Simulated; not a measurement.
# Thickness series of a ZrN/ZnO/HfB2 junction, part 2 of 6

Aim: the conductance of ZrN/ZnO/HfB2 junctions as the barrier thickens. The lower electrode is ZrN rock salt(111), the upper one HfB2 AlB2(0001); the barrier is ZnO wurtzite(0001) (whole bilayers). In the first transport cell, after relaxation, the nearest pair of electrode and barrier is Zr–O at 2.08 Å, along the normal, at the lower face and B–Zn at 2.78 Å, at a slant, at the upper one. All share a net of side 3.271 Å, which strains the lower electrode by +0.6 %, the upper one by +3.8 % and the barrier by -0.6 %, against typed lattice constants near PBE's. The first steps treat the bulk electrodes alone.

PBE DFT, plane waves, PAW files (the session's first sound run).

So far: The starting structure; The strained electrode, 6 atoms, electrode ZrN rock salt(111).

## (3) Layer spacing of the electrode, 3 atoms, electrode HfB2 AlB2(0001)

System of this step: HfB2. Symmetry: P6/mmm, No. 191, hexagonal system. Conventional cell: a = 3.271 Å, b = 3.271 Å, c = 3.396 Å, α = 90.00°, β = 90.00°, γ = 120.00°. Nearest to Hf lie 12 B at 2.54 Å. Nearest to B lie 3 B at 1.89 Å and 6 Hf at 2.54 Å. Farther neighbours are not listed.

The electrode is held to the junction's net and relaxed along the normal; its spacing is used for the ideal lead layers.

Input file input.yaml:

```yaml
crystal:
  lattice:
    - [3.271, 0.0, 0.0]
    - [-1.6355, 2.8327690958, 0.0]
    - [0.0, 0.0, 3.3961577778]
  atoms:
    - { symbol: Hf, position: [0.0, 0.0, 0.0] }
    - { symbol: B, position: [0.3333333333, 0.6666666667, 0.5] }
    - { symbol: B, position: [0.6666666667, 0.3333333333, 0.5] }
kpoints:
  mp_grid: { grid: [12, 12, 9] }
scf:
  occupations: { method: fermi_dirac, width: 0.1 }
  max_iter: 150
hamiltonian:
  xc: pbe
relax:
  f_tol: 0.01
  max_steps: 40
  cell: { fix: [a, b, angles] }
```

On the command line:

```console
$ dft run input.yaml --threads 4 --pin off --max-ram 10240MiB --backend cpu --events-out ev --progress --plain --runs-dir out
```

Numbers of over 12 decimals in the logs are rounded to 6 here.

What it wrote:

```text
[...]
Crystal: 3 atoms, lattice volume = 31.469 Å³
Basis set: ecut = 420 eV, 635 PW (Γ), exchange–correlation on 48×48×48 points (8 copies of the dense FFT grid, shifted against one another)
Bands: 20, of which v1, the nominal top of the filled ones, is band 16 counted from 1 (15 counted from 0)
Symmetry: 24 space group operations
[...]
k-points: 95 of 1296
[...]
SCF iter   1: F=—  HF=-16036.058536 eV  |F-HF|=—  |Δ(HF+E_count)|=         —  Δρ=2.48e-3  dr2=2.84e-3  ethr=1.77e-3  ⟨swp⟩=4.0  Hψ=7319  notcnv=0
[...]
SCF iter   6: F=-16036.057805 eV  HF=-16036.057805 eV  |F-HF|=3.38e-8  |Δ(HF+E_count)|=   1.50e-7  Δρ=8.99e-6  dr2=3.42e-8  ethr=3.13e-10  ⟨swp⟩=4.7  Hψ=7446  notcnv=0
SCF 1 converged in 6 iterations: F = -16036.057805 eV  dr2 = 3.42e-8
[...]
relax step   1: F+E_penalty+E_count = -16036.05780480 eV  Δ(F+E_penalty+E_count) = +0.000e0 eV  max|allowed force component| = 1.480e-16 eV/Å  Δτ_max = 0.0000 Å  P = -12.551 GPa  Ω = 31.469 Å³  fix = [a, b, alpha, beta, gamma]  reactions: a -19.862, b -19.862 GPa  (6 SCF iters, dr2 threshold 1.00e-7 eV, accepted)
Crystal: 3 atoms, lattice volume = 31.783 Å³
[...]
SCF iter   5: F=-16036.057598 eV  HF=-16036.057598 eV  |F-HF|=3.58e-8  |Δ(HF+E_count)|=   1.11e-7  Δρ=1.76e-5  dr2=2.77e-8  ethr=9.37e-10  ⟨swp⟩=4.4  Hψ=7111  notcnv=0
SCF 2 converged in 5 iterations: F = -16036.057598 eV  dr2 = 2.77e-8
relax step   2: F+E_penalty+E_count = -16036.05759835 eV  Δ(F+E_penalty+E_count) = +2.065e-4 eV  max|allowed force component| = 1.604e-16 eV/Å  Δτ_max = 0.0000 Å  P = -14.480 GPa  Ω = 31.783 Å³  energy of the carried Pulay correction = -3.444e-4 eV  fix = [a, b, alpha, beta, gamma]  reactions: a -20.771, b -20.771 GPa  (5 SCF iters, dr2 threshold 3.00e-7 eV, accepted)
Crystal: 3 atoms, lattice volume = 31.633 Å³
[...]
SCF iter   4: F=-16036.058669 eV  HF=-16036.058669 eV  |F-HF|=3.90e-9  |Δ(HF+E_count)|=   1.95e-7  Δρ=3.17e-5  dr2=1.33e-7  ethr=9.37e-10  ⟨swp⟩=4.6  Hψ=7328  notcnv=0
SCF 3 converged in 4 iterations: F = -16036.058669 eV  dr2 = 1.33e-7
relax step   3: F+E_penalty+E_count = -16036.05866869 eV  Δ(F+E_penalty+E_count) = -1.070e-3 eV  max|allowed force component| = 1.850e-16 eV/Å  Δτ_max = 0.0000 Å  P = -13.573 GPa  Ω = 31.633 Å³  energy of the carried Pulay correction = -1.801e-4 eV  fix = [a, b, alpha, beta, gamma]  reactions: a -20.347, b -20.347 GPa  (4 SCF iters, dr2 threshold 3.00e-7 eV, accepted)
[...]
SCF iter   6: F=-16036.058841 eV  HF=-16036.058841 eV  |F-HF|=5.46e-12  |Δ(HF+E_count)|=  1.09e-11  Δρ=7.45e-8  dr2=5.85e-13  ethr=1.00e-12  ⟨swp⟩=5.4  Hψ=8370  notcnv=0
SCF 4 converged in 6 iterations: F = -16036.058841 eV  dr2 = 5.85e-13
relax step   4: F+E_penalty+E_count = -16036.05884100 eV  Δ(F+E_penalty+E_count) = -1.723e-4 eV  max|allowed force component| = 2.591e-16 eV/Å  Δτ_max = 0.0000 Å  P = -13.566 GPa  Ω = 31.633 Å³  fix = [a, b, alpha, beta, gamma]  reactions: a -20.343, b -20.343 GPa  stress off target by 1.07e-2 GPa on what of the cell is left free  SCF on the basis re-selected at this cell (its energy is not comparable with the rows above)  (6 SCF iters)
basis re-selected at this cell: Δ(F+E_penalty+E_count) = -1.723e-4 eV, ΔP = +0.008 GPa vs the last step (what re-selecting the basis moved, of the pressure what is left beyond the Pulay correction that the steps carried, after the strain that the cell walked since its last selection, with what the two solves' SCF thresholds leave and, on support functions, any second-order correction that the steps lacked; it is no m [...]
SCF converged after 6 iterations
Free energy (F): -16036.058841 eV
[...]
Internal energy: -16036.048861 eV  (E = F + TS)
E sigma→0 (E₀):  -16036.053851 eV
Entropy (-TS):   -0.009980 eV (-3.327 meV/atom)
Fermi energy:    19.293239 eV
[...]
--- Stress (GPa, compression-positive) ---
      -20.343031      -0.000000       0.000000
        0.000000     -20.343031      -0.000000
        0.000000      -0.000000      -0.010653
  P = ⅓ Tr σ = -13.5656 GPa (-135.656 kbar)
--- Relaxed structure (3 steps of the walk, 3 accepted, 1 SCFs on fresh bases) ---
[...]
cell:  # Å, volume = 31.6329 Å³
    - [3.271000, 0, 0.0]
    - [-1.635500, 2.832769, 0.0]
    - [0.0, 0.0, 3.413871]
  atoms:
    - { symbol: Hf, position: [0, 0, 0.0] }
    - { symbol: B, position: [0.333333, 0.666667, 0.5] }
    - { symbol: B, position: [0.666667, 0.333333, 0.5] }
```

Run time: 2.5 s. Hardware: 4 threads of Arm Neoverse V2, shared host; peak memory 0.38 GiB.

Relaxation path:

| step | energy less that of the first step (eV) | largest force component (eV/Å) | pressure (GPa) | volume (Å³) |
| --- | --- | --- | --- | --- |
| 1 | 0.0000 | 0.0000 | -12.55 | 31.47 |
| 2 | 0.0002 | 0.0000 | -14.48 | 31.78 |
| 3 | -0.0009 | 0.0000 | -13.57 | 31.63 |
| 4* | -0.0010 | 0.0000 | -13.57 | 31.63 |

Relaxation steps marked * repeat the geometry before them on a plane-wave basis chosen anew for their cell, so energy and pressure can jump there.

Forces are held to the 24 operations that the run works with; a distortion that breaks them can't arise in this run.

| conventional cell, symmetrised | before | after | change |
| --- | --- | --- | --- |
| a (Å) | 3.271 | 3.271 | +0.0 % |
| b (Å) | 3.271 | 3.271 | +0.0 % |
| c (Å) | 3.396 | 3.414 | +0.5 % |
| volume (Å³/atom) | 10.49 | 10.54 | +0.5 % |

Final coordinates:

```xyz
3
Lattice="3.2710 0.0000 0.0000 -1.6355 2.8328 0.0000 0.0000 0.0000 3.4139" Properties=species:S:1:pos:R:3 pbc="T T T"
Hf    0.0000    0.0000    0.0000
B     0.0000    1.8885    1.7069
B     1.6355    0.9443    1.7069
```

Numbers from this step:

```yaml
free_energy: -16036.0588 eV
fermi_energy: 19.29 eV
pressure: -13.57 GPa
```

## (4) Relaxing the interfaces

System of this step: ZrN/ZnO/HfB2. The cell holds 18 atoms: 2 N, 2 Zr, 4 O, 4 Zn, 4 B and 2 Hf. Its edges and angles: a = 3.271 Å, b = 3.271 Å, c = 37.243 Å, α = 90.0°, β = 90.0°, γ = 120.0°. Vacuum lies along c.

Tunnelling depends exponentially on distance, so the interfaces are relaxed first. A short slab in vacuum serves: only the barrier and the layers next to it are taken over, and later cells can add or drop layers in the barrier's middle. The dipole correction removes the field that unlike faces would set up across the vacuum.

Input file input.yaml:

```yaml
crystal:
  lattice:
    - [3.271, 0.0, 0.0]
    - [-1.6355, 2.8327690958, 0.0]
    - [0.0, 0.0, 37.2429663539]
  atoms:
    - { symbol: "N", position: [0.0, 0.0, 0.2148056609] }
    - { symbol: Zr, position: [0.33333333, 0.66666667, 0.2503203787] }
    - { symbol: "N", position: [0.66666667, 0.33333333, 0.2858350966] }
    - { symbol: Zr, position: [0.0, 0.0, 0.3213498144] }
    - { symbol: O, position: [0.0, 0.0, 0.3874025551] }
    - { symbol: Zn, position: [0.33333333, 0.66666667, 0.40454864] }
    - { symbol: O, position: [0.33333333, 0.66666667, 0.4588445756] }
    - { symbol: Zn, position: [0.0, 0.0, 0.4759906605] }
    - { symbol: O, position: [0.0, 0.0, 0.5302865961] }
    - { symbol: Zn, position: [0.33333333, 0.66666667, 0.547432681] }
    - { symbol: O, position: [0.33333333, 0.66666667, 0.6017286166] }
    - { symbol: Zn, position: [0.0, 0.0, 0.6188747016] }
    - { symbol: B, position: [0.33333333, 0.66666667, 0.6484104799] }
    - { symbol: B, position: [0.66666667, 0.33333333, 0.6484104799] }
    - { symbol: Hf, position: [0.0, 0.0, 0.6940050997] }
    - { symbol: B, position: [0.33333333, 0.66666667, 0.7395997194] }
    - { symbol: B, position: [0.66666667, 0.33333333, 0.7395997194] }
    - { symbol: Hf, position: [0.0, 0.0, 0.7851943391] }
kpoints:
  mp_grid: { grid: [8, 8, 1] }
scf:
  occupations: { method: fermi_dirac, width: 0.1 }
  max_iter: 150
hamiltonian:
  xc: pbe
efield:
  axis: 3
  dipole_correction: true
relax:
  f_tol: 0.04
  max_steps: 60
output:
  forces: true
```

What it wrote:

```text
[...]
Crystal: 18 atoms, lattice volume = 345.093 Å³
Basis set: ecut = 420 eV, 6881 PW (Γ), exchange–correlation on 48×48×500 points (8 copies of the dense FFT grid, shifted against one another)
Bands: 103, of which v1, the nominal top of the filled ones, is band 85 counted from 1 (84 counted from 0)
Symmetry: 6 space group operations
[...]
k-points: 10 of 64 (time reversal used)
[...]
SCF iter   1: F=—  HF=-56752.199665 eV  |F-HF|=—  |Δ(HF+E_count)|=         —  Δρ=1.53e-2  dr2=6.78e1  ethr=1.77e-3  p=0.163 e·Å  D=8.54e-2 V/Å  ΔV_dip=-3.18 eV  dr2_dipole=5.15e1  V_vac-E_F(+/−)=4.90/8.06 eV  ⟨swp⟩=7.7  Hψ=4929  notcnv=0  defer=25
efield: sawtooth ramp at fractional position 0.9500 (placed from the atoms, in the widest stretch of the axis that holds none; the zero of the levels goes with the place), width 0.1000; the density the first Hamiltonian is built on has a dipole p = 0.163 e·Å; the dipole correction subtracts the counter field D = 8.54e-2 V/Å, which shifts the + side's vacuum level by -3.18 eV against the − side's; the planar-averaged density in the ramp window peaks in size at 1.8e-4 e/Å³
[...]
SCF iter   2: F=—  HF=-56753.818692 eV  |F-HF|=—  |Δ(HF+E_count)|=    1.62e0  Δρ=3.84e-2  dr2=1.48e2  ethr=1.77e-3  p=0.163 e·Å  D=8.53e-2 V/Å  ΔV_dip=-3.18 eV  dr2_dipole=5.38e1  V_vac-E_F(+/−)=4.39/7.57 eV  ⟨swp⟩=3.5  Hψ=2066  notcnv=0  defer=40
[...]
SCF iter  14: F=-56751.550407 eV  HF=-56751.550408 eV  |F-HF|=6.88e-7  |Δ(HF+E_count)|=   5.80e-7  Δρ=6.94e-6  dr2=7.50e-7  ethr=2.35e-8  p=0.172 e·Å  D=9.01e-2 V/Å  ΔV_dip=-3.36 eV  dr2_dipole=5.90e-8  V_vac-E_F(+/−)=4.63/7.98 eV  ⟨swp⟩=3.5  Hψ=3867  notcnv=0
WARN: efield: at this solve's end the planar-averaged density reaches 1.87e-5 e/Å³ inside the ramp window [0.9231, 0.0769] (bound 1e-5 e/Å³); the window's nearer edge stands 5.14 Å from this solve's nearest atom along the axis. Its work functions, free energy, forces, stress, dipole, levels and responses can be off, and this figure does not tell by how much. A short vacuum, a low `basis.ecutwfc` or `basis.ecutrho_ratio` and negative occupations (`scf.occupations.method`) can put density there. See the manual's quickstart, § The vacuum guard
SCF 1 converged in 14 iterations: F = -56751.550407 eV  dr2 = 7.50e-7
[...]
relax step   1: F+E_penalty+E_count = -56751.55040721 eV  Δ(F+E_penalty+E_count) = +0.000e0 eV  max|allowed force component| = 5.340e0 eV/Å  Δτ_max = 0.0000 Å  (14 SCF iters, dr2 threshold 4.00e-5 eV, accepted)
[...]
SCF iter   1: F=—  HF=-56754.011942 eV  |F-HF|=—  |Δ(HF+E_count)|=         —  Δρ=1.98e-2  dr2=2.98e0  ethr=1.74e-3  p=0.172 e·Å  D=9.01e-2 V/Å  ΔV_dip=-3.36 eV  dr2_dipole=3.85e-1  V_vac-E_F(+/−)=4.68/8.04 eV  ⟨swp⟩=1.0  Hψ=4513  notcnv=0  defer=39
efield: sawtooth ramp at fractional position 0.9500 (handed on by an earlier solve), width 0.1000; the density the first Hamiltonian is built on has a dipole p = 0.172 e·Å; the dipole correction subtracts the counter field D = 9.01e-2 V/Å, which shifts the + side's vacuum level by -3.36 eV against the − side's; the planar-averaged density in the ramp window peaks in size at 1.5e-5 e/Å³
[...]
SCF iter   2: F=—  HF=-56753.731786 eV  |F-HF|=—  |Δ(HF+E_count)|=   2.80e-1  Δρ=9.92e-3  dr2=6.35e-1  ethr=1.74e-3  p=0.110 e·Å  D=5.78e-2 V/Å  ΔV_dip=-2.15 eV  dr2_dipole=6.73e-2  V_vac-E_F(+/−)=4.63/6.78 eV  ⟨swp⟩=3.0  Hψ=1816  notcnv=0  defer=41
[...]
SCF iter   9: F=-56753.626168 eV  HF=-56753.626167 eV  |F-HF|=7.41e-7  |Δ(HF+E_count)|=   2.80e-6  Δρ=2.45e-5  dr2=2.59e-6  ethr=1.48e-8  p=0.140 e·Å  D=7.32e-2 V/Å  ΔV_dip=-2.73 eV  dr2_dipole=5.26e-7  V_vac-E_F(+/−)=4.64/7.37 eV  ⟨swp⟩=4.8  Hψ=3570  notcnv=0
[...]
SCF 2 converged in 9 iterations: F = -56753.626168 eV  dr2 = 2.59e-6
relax step   2: F+E_penalty+E_count = -56753.62616784 eV  Δ(F+E_penalty+E_count) = -2.076e0 eV  max|allowed force component| = 2.111e0 eV/Å  Δτ_max = 0.1947 Å  (9 SCF iters, dr2 threshold 1.00e-4 eV, accepted)
SCF iter   1: F=—  HF=-56755.078337 eV  |F-HF|=—  |Δ(HF+E_count)|=         —  Δρ=1.50e-2  dr2=6.32e0  ethr=3.10e-3  p=0.140 e·Å  D=7.32e-2 V/Å  ΔV_dip=-2.73 eV  dr2_dipole=7.42e0  V_vac-E_F(+/−)=4.60/7.33 eV  ⟨swp⟩=4.5  Hψ=3159  notcnv=0  defer=37
efield: sawtooth ramp at fractional position 0.9556 (placed anew in the vacuum of the place that an earlier solve handed on: the zero of the levels moves with the ramp), width 0.1000; the density the first Hamiltonian is built on has a dipole p = 0.140 e·Å; the dipole correction subtracts the counter field D = 7.32e-2 V/Å, which shifts the + side's vacuum level by -2.73 eV against the − side's; the planar-averaged density in the ramp window peaks in size at 1.3e-5 e/Å³
[...]
SCF iter   2: F=—  HF=-56754.819061 eV  |F-HF|=—  |Δ(HF+E_count)|=   2.59e-1  Δρ=1.12e-2  dr2=1.09e0  ethr=3.10e-3  p=0.046 e·Å  D=2.44e-2 V/Å  ΔV_dip=-0.91 eV  dr2_dipole=7.46e-1  V_vac-E_F(+/−)=4.62/5.53 eV  ⟨swp⟩=2.7  Hψ=1964  notcnv=0  defer=53
[...]
SCF iter   8: F=-56754.705469 eV  HF=-56754.705489 eV  |F-HF|=2.01e-5  |Δ(HF+E_count)|=   1.15e-5  Δρ=9.52e-5  dr2=3.57e-5  ethr=5.88e-8  p=0.060 e·Å  D=3.13e-2 V/Å  ΔV_dip=-1.17 eV  dr2_dipole=5.31e-6  V_vac-E_F(+/−)=4.64/5.80 eV  ⟨swp⟩=3.8  Hψ=4543  notcnv=0
[...]
SCF 3 converged in 8 iterations: F = -56754.705469 eV  dr2 = 3.57e-5
relax step   3: F+E_penalty+E_count = -56754.70546903 eV  Δ(F+E_penalty+E_count) = -1.079e0 eV  max|allowed force component| = 1.869e0 eV/Å  Δτ_max = 0.1945 Å  (8 SCF iters, dr2 threshold 1.00e-4 eV, accepted)
[...]
relax step   4: F+E_penalty+E_count = -56755.37313510 eV  Δ(F+E_penalty+E_count) = -6.677e-1 eV  max|allowed force component| = 2.066e0 eV/Å  Δτ_max = 0.1945 Å  (8 SCF iters, dr2 threshold 1.00e-4 eV, accepted)
[...]
relax step   5: F+E_penalty+E_count = -56755.81256778 eV  Δ(F+E_penalty+E_count) = -4.394e-1 eV  max|allowed force component| = 1.007e0 eV/Å  Δτ_max = 0.1952 Å  (7 SCF iters, dr2 threshold 1.00e-4 eV, accepted)
[...]
relax step   6: F+E_penalty+E_count = -56756.01349481 eV  Δ(F+E_penalty+E_count) = -2.009e-1 eV  max|allowed force component| = 4.603e-1 eV/Å  Δτ_max = 0.2000 Å  (9 SCF iters, dr2 threshold 1.00e-4 eV, accepted)
[...]
relax step   7: F+E_penalty+E_count = -56756.05595997 eV  Δ(F+E_penalty+E_count) = -4.247e-2 eV  max|allowed force component| = 1.478e-1 eV/Å  Δτ_max = 0.1115 Å  (9 SCF iters, dr2 threshold 4.43e-5 eV, accepted)
[...]
relax step   8: F+E_penalty+E_count = -56756.05996375 eV  Δ(F+E_penalty+E_count) = -4.004e-3 eV  max|allowed force component| = 1.095e-1 eV/Å  Δτ_max = 0.0438 Å  (9 SCF iters, dr2 threshold 2.25e-6 eV, accepted)
SCF iter   1: F=—  HF=-56756.061952 eV  |F-HF|=—  |Δ(HF+E_count)|=         —  Δρ=4.54e-4  dr2=4.45e-3  ethr=5.01e-5  p=0.053 e·Å  D=2.80e-2 V/Å  ΔV_dip=-1.04 eV  dr2_dipole=4.38e-3  V_vac-E_F(+/−)=4.60/5.64 eV  ⟨swp⟩=2.0  Hψ=1600  notcnv=0  defer=48
[...]
SCF iter   9: F=-56756.061124 eV  HF=-56756.061124 eV  |F-HF|=1.15e-9  |Δ(HF+E_count)|=   2.66e-8  Δρ=2.38e-6  dr2=2.87e-8  ethr=5.88e-11  p=0.055 e·Å  D=2.89e-2 V/Å  ΔV_dip=-1.08 eV  dr2_dipole=1.24e-8  V_vac-E_F(+/−)=4.60/5.68 eV  ⟨swp⟩=5.2  Hψ=3935  notcnv=0
[...]
SCF 9 converged in 9 iterations: F = -56756.061124 eV  dr2 = 2.87e-8
relax step   9: F+E_penalty+E_count = -56756.06112448 eV  Δ(F+E_penalty+E_count) = -1.161e-3 eV  max|allowed force component| = 8.896e-3 eV/Å  Δτ_max = 0.0071 Å  (9 SCF iters, accepted)
SCF converged after 9 iterations
Free energy (F): -56756.061124 eV
[...]
Internal energy: -56755.866121 eV  (E = F + TS)
E sigma→0 (E₀):  -56755.963623 eV
Entropy (-TS):   -0.195003 eV (-10.834 meV/atom)
Fermi energy:    6.289245 eV
Dipole field:    D = 0.028822 V/Å  (p = 0.054966 e·Å, saw-weighted, corrected)
Work function:   Φ+ = 4.5995 eV   Φ− = 5.6733 eV
Levels:          The Fermi level and band energies are counted from a zero that moves with the ramp; work functions are not
Vacuum region:   at the solve's end the planar-averaged density reaches 2.70e-5 e/Å³ inside the ramp window [0.9334, 0.0871] (bound 1e-5 e/Å³)
[...]
--- Forces (eV/Å), atoms counted from 1 ---
  atom   1  N      0.00000000     0.00000000     0.00214507
  atom   2  Zr     0.00000000    -0.00000000     0.00332415
  atom   3  N     -0.00000000     0.00000000    -0.00419455
  atom   4  Zr     0.00000000    -0.00000000     0.00398835
  atom   5  O     -0.00000000    -0.00000000    -0.00889862
  atom   6  Zn    -0.00000000    -0.00000000     0.00389412
  atom   7  O      0.00000000     0.00000000    -0.00579138
  atom   8  Zn     0.00000000     0.00000000     0.00040118
  atom   9  O      0.00000000    -0.00000000     0.00590885
  atom  10  Zn     0.00000000    -0.00000000     0.00212465
  atom  11  O      0.00000000    -0.00000000    -0.00481726
  atom  12  Zn     0.00000000     0.00000000     0.00175413
  atom  13  B      0.00000000     0.00000000    -0.00000397
  atom  14  B      0.00000000    -0.00000000    -0.00139198
  atom  15  Hf     0.00000000     0.00000000     0.00061617
  atom  16  B      0.00000000     0.00000000     0.00143006
  atom  17  B      0.00000000    -0.00000000     0.00129027
  atom  18  Hf    -0.00000000     0.00000000    -0.00183174
  max |Σ_I F_I| component: 5.25e-5 eV/Å
--- Relaxed structure (9 steps of the walk, 9 accepted, 0 SCFs on fresh bases) ---
  F+E_penalty+E_count = -56756.06112448 eV   max|allowed force component| = 8.896e-3 eV/Å
  atoms:
    - { symbol: N, position: [-1.0830370959500976e-17, 2.2501434069519435e-17, 0.221471] }
    - { symbol: Zr, position: [0.333333, 0.666667, 0.242004] }
    - { symbol: N, position: [0.666667, 0.333333, 0.287321] }
    - { symbol: Zr, position: [-1.954637417342915e-17, 2.2501434069520726e-17, 0.317673] }
    - { symbol: O, position: [-2.816545342929851e-17, 2.2501434069520735e-17, 0.373498] }
    - { symbol: Zn, position: [0.333333, 0.666667, 0.392857] }
    - { symbol: O, position: [0.333333, 0.666667, 0.444866] }
    - { symbol: Zn, position: [-2.5883271954541274e-17, 2.2501434069520748e-17, 0.464794] }
    - { symbol: O, position: [-2.75953573803223e-17, 2.250143406952083e-17, 0.517058] }
    - { symbol: Zn, position: [0.333333, 0.666667, 0.536763] }
    - { symbol: O, position: [0.333333, 0.666667, 0.589176] }
    - { symbol: Zn, position: [-2.342221732305185e-17, 2.2501434069520812e-17, 0.610599] }
    - { symbol: B, position: [0.333333, 0.666667, 0.665854] }
    - { symbol: B, position: [0.666667, 0.333333, 0.665427] }
    - { symbol: Hf, position: [-2.9378732735722947e-18, 2.2501434069520837e-17, 0.710036] }
    - { symbol: B, position: [0.333333, 0.666667, 0.756323] }
    - { symbol: B, position: [0.666667, 0.333333, 0.756365] }
    - { symbol: Hf, position: [-3.503584934521804e-18, 2.25014340695208e-17, 0.800554] }
```

Wall time 77 s (4 threads); peak memory 1.2 GiB.

The steps of the relaxation:

| step | energy less that of the first step (eV) | largest force component (eV/Å) |
| --- | --- | --- |
| 1 | 0.0000 | 5.3399 |
| 2 | -2.0758 | 2.1105 |
| 3 | -3.1551 | 1.8688 |
| 4 | -3.8227 | 2.0660 |
| 5 | -4.2622 | 1.0072 |
| 6 | -4.4631 | 0.4603 |
| 7 | -4.5056 | 0.1478 |
| 8 | -4.5096 | 0.1095 |
| 9 | -4.5107 | 0.0089 |

Forces are held to the 6 operations that the run works with; a distortion that breaks them can't arise in this run.

The atoms that moved most (Å):

| atom | dx | dy | dz | length |
| --- | --- | --- | --- | --- |
| B13 | 0.000 | 0.000 | 0.650 | 0.650 |
| B14 | 0.000 | 0.000 | 0.634 | 0.634 |
| B17 | 0.000 | 0.000 | 0.624 | 0.624 |
| B16 | 0.000 | 0.000 | 0.623 | 0.623 |
| Hf15 | 0.000 | 0.000 | 0.597 | 0.597 |
| Hf18 | 0.000 | 0.000 | 0.572 | 0.572 |
| O7 | 0.000 | 0.000 | -0.521 | 0.521 |
| O5 | 0.000 | 0.000 | -0.518 | 0.518 |

Numbers from this step:

```yaml
free_energy: -56756.0611 eV
fermi_energy: 6.289 eV
```

The largest force component on a free atom ends at 0.0089 eV/Å. At one or more of this run's solves the program warned of density in the dipole ramp over its bound, where dipole, forces and levels can be off.

[end of part 2 of 6]

[Logs are printed without paths, hosts, clocks, repeated set-up lines and the standing remarks that a program may print on its own settings, such as how far it seeks lower states.]

[Hosts, paths, dates, database ids (printed as entryN), source tags and the programs' standing remarks are cut or masked in the printed files.]
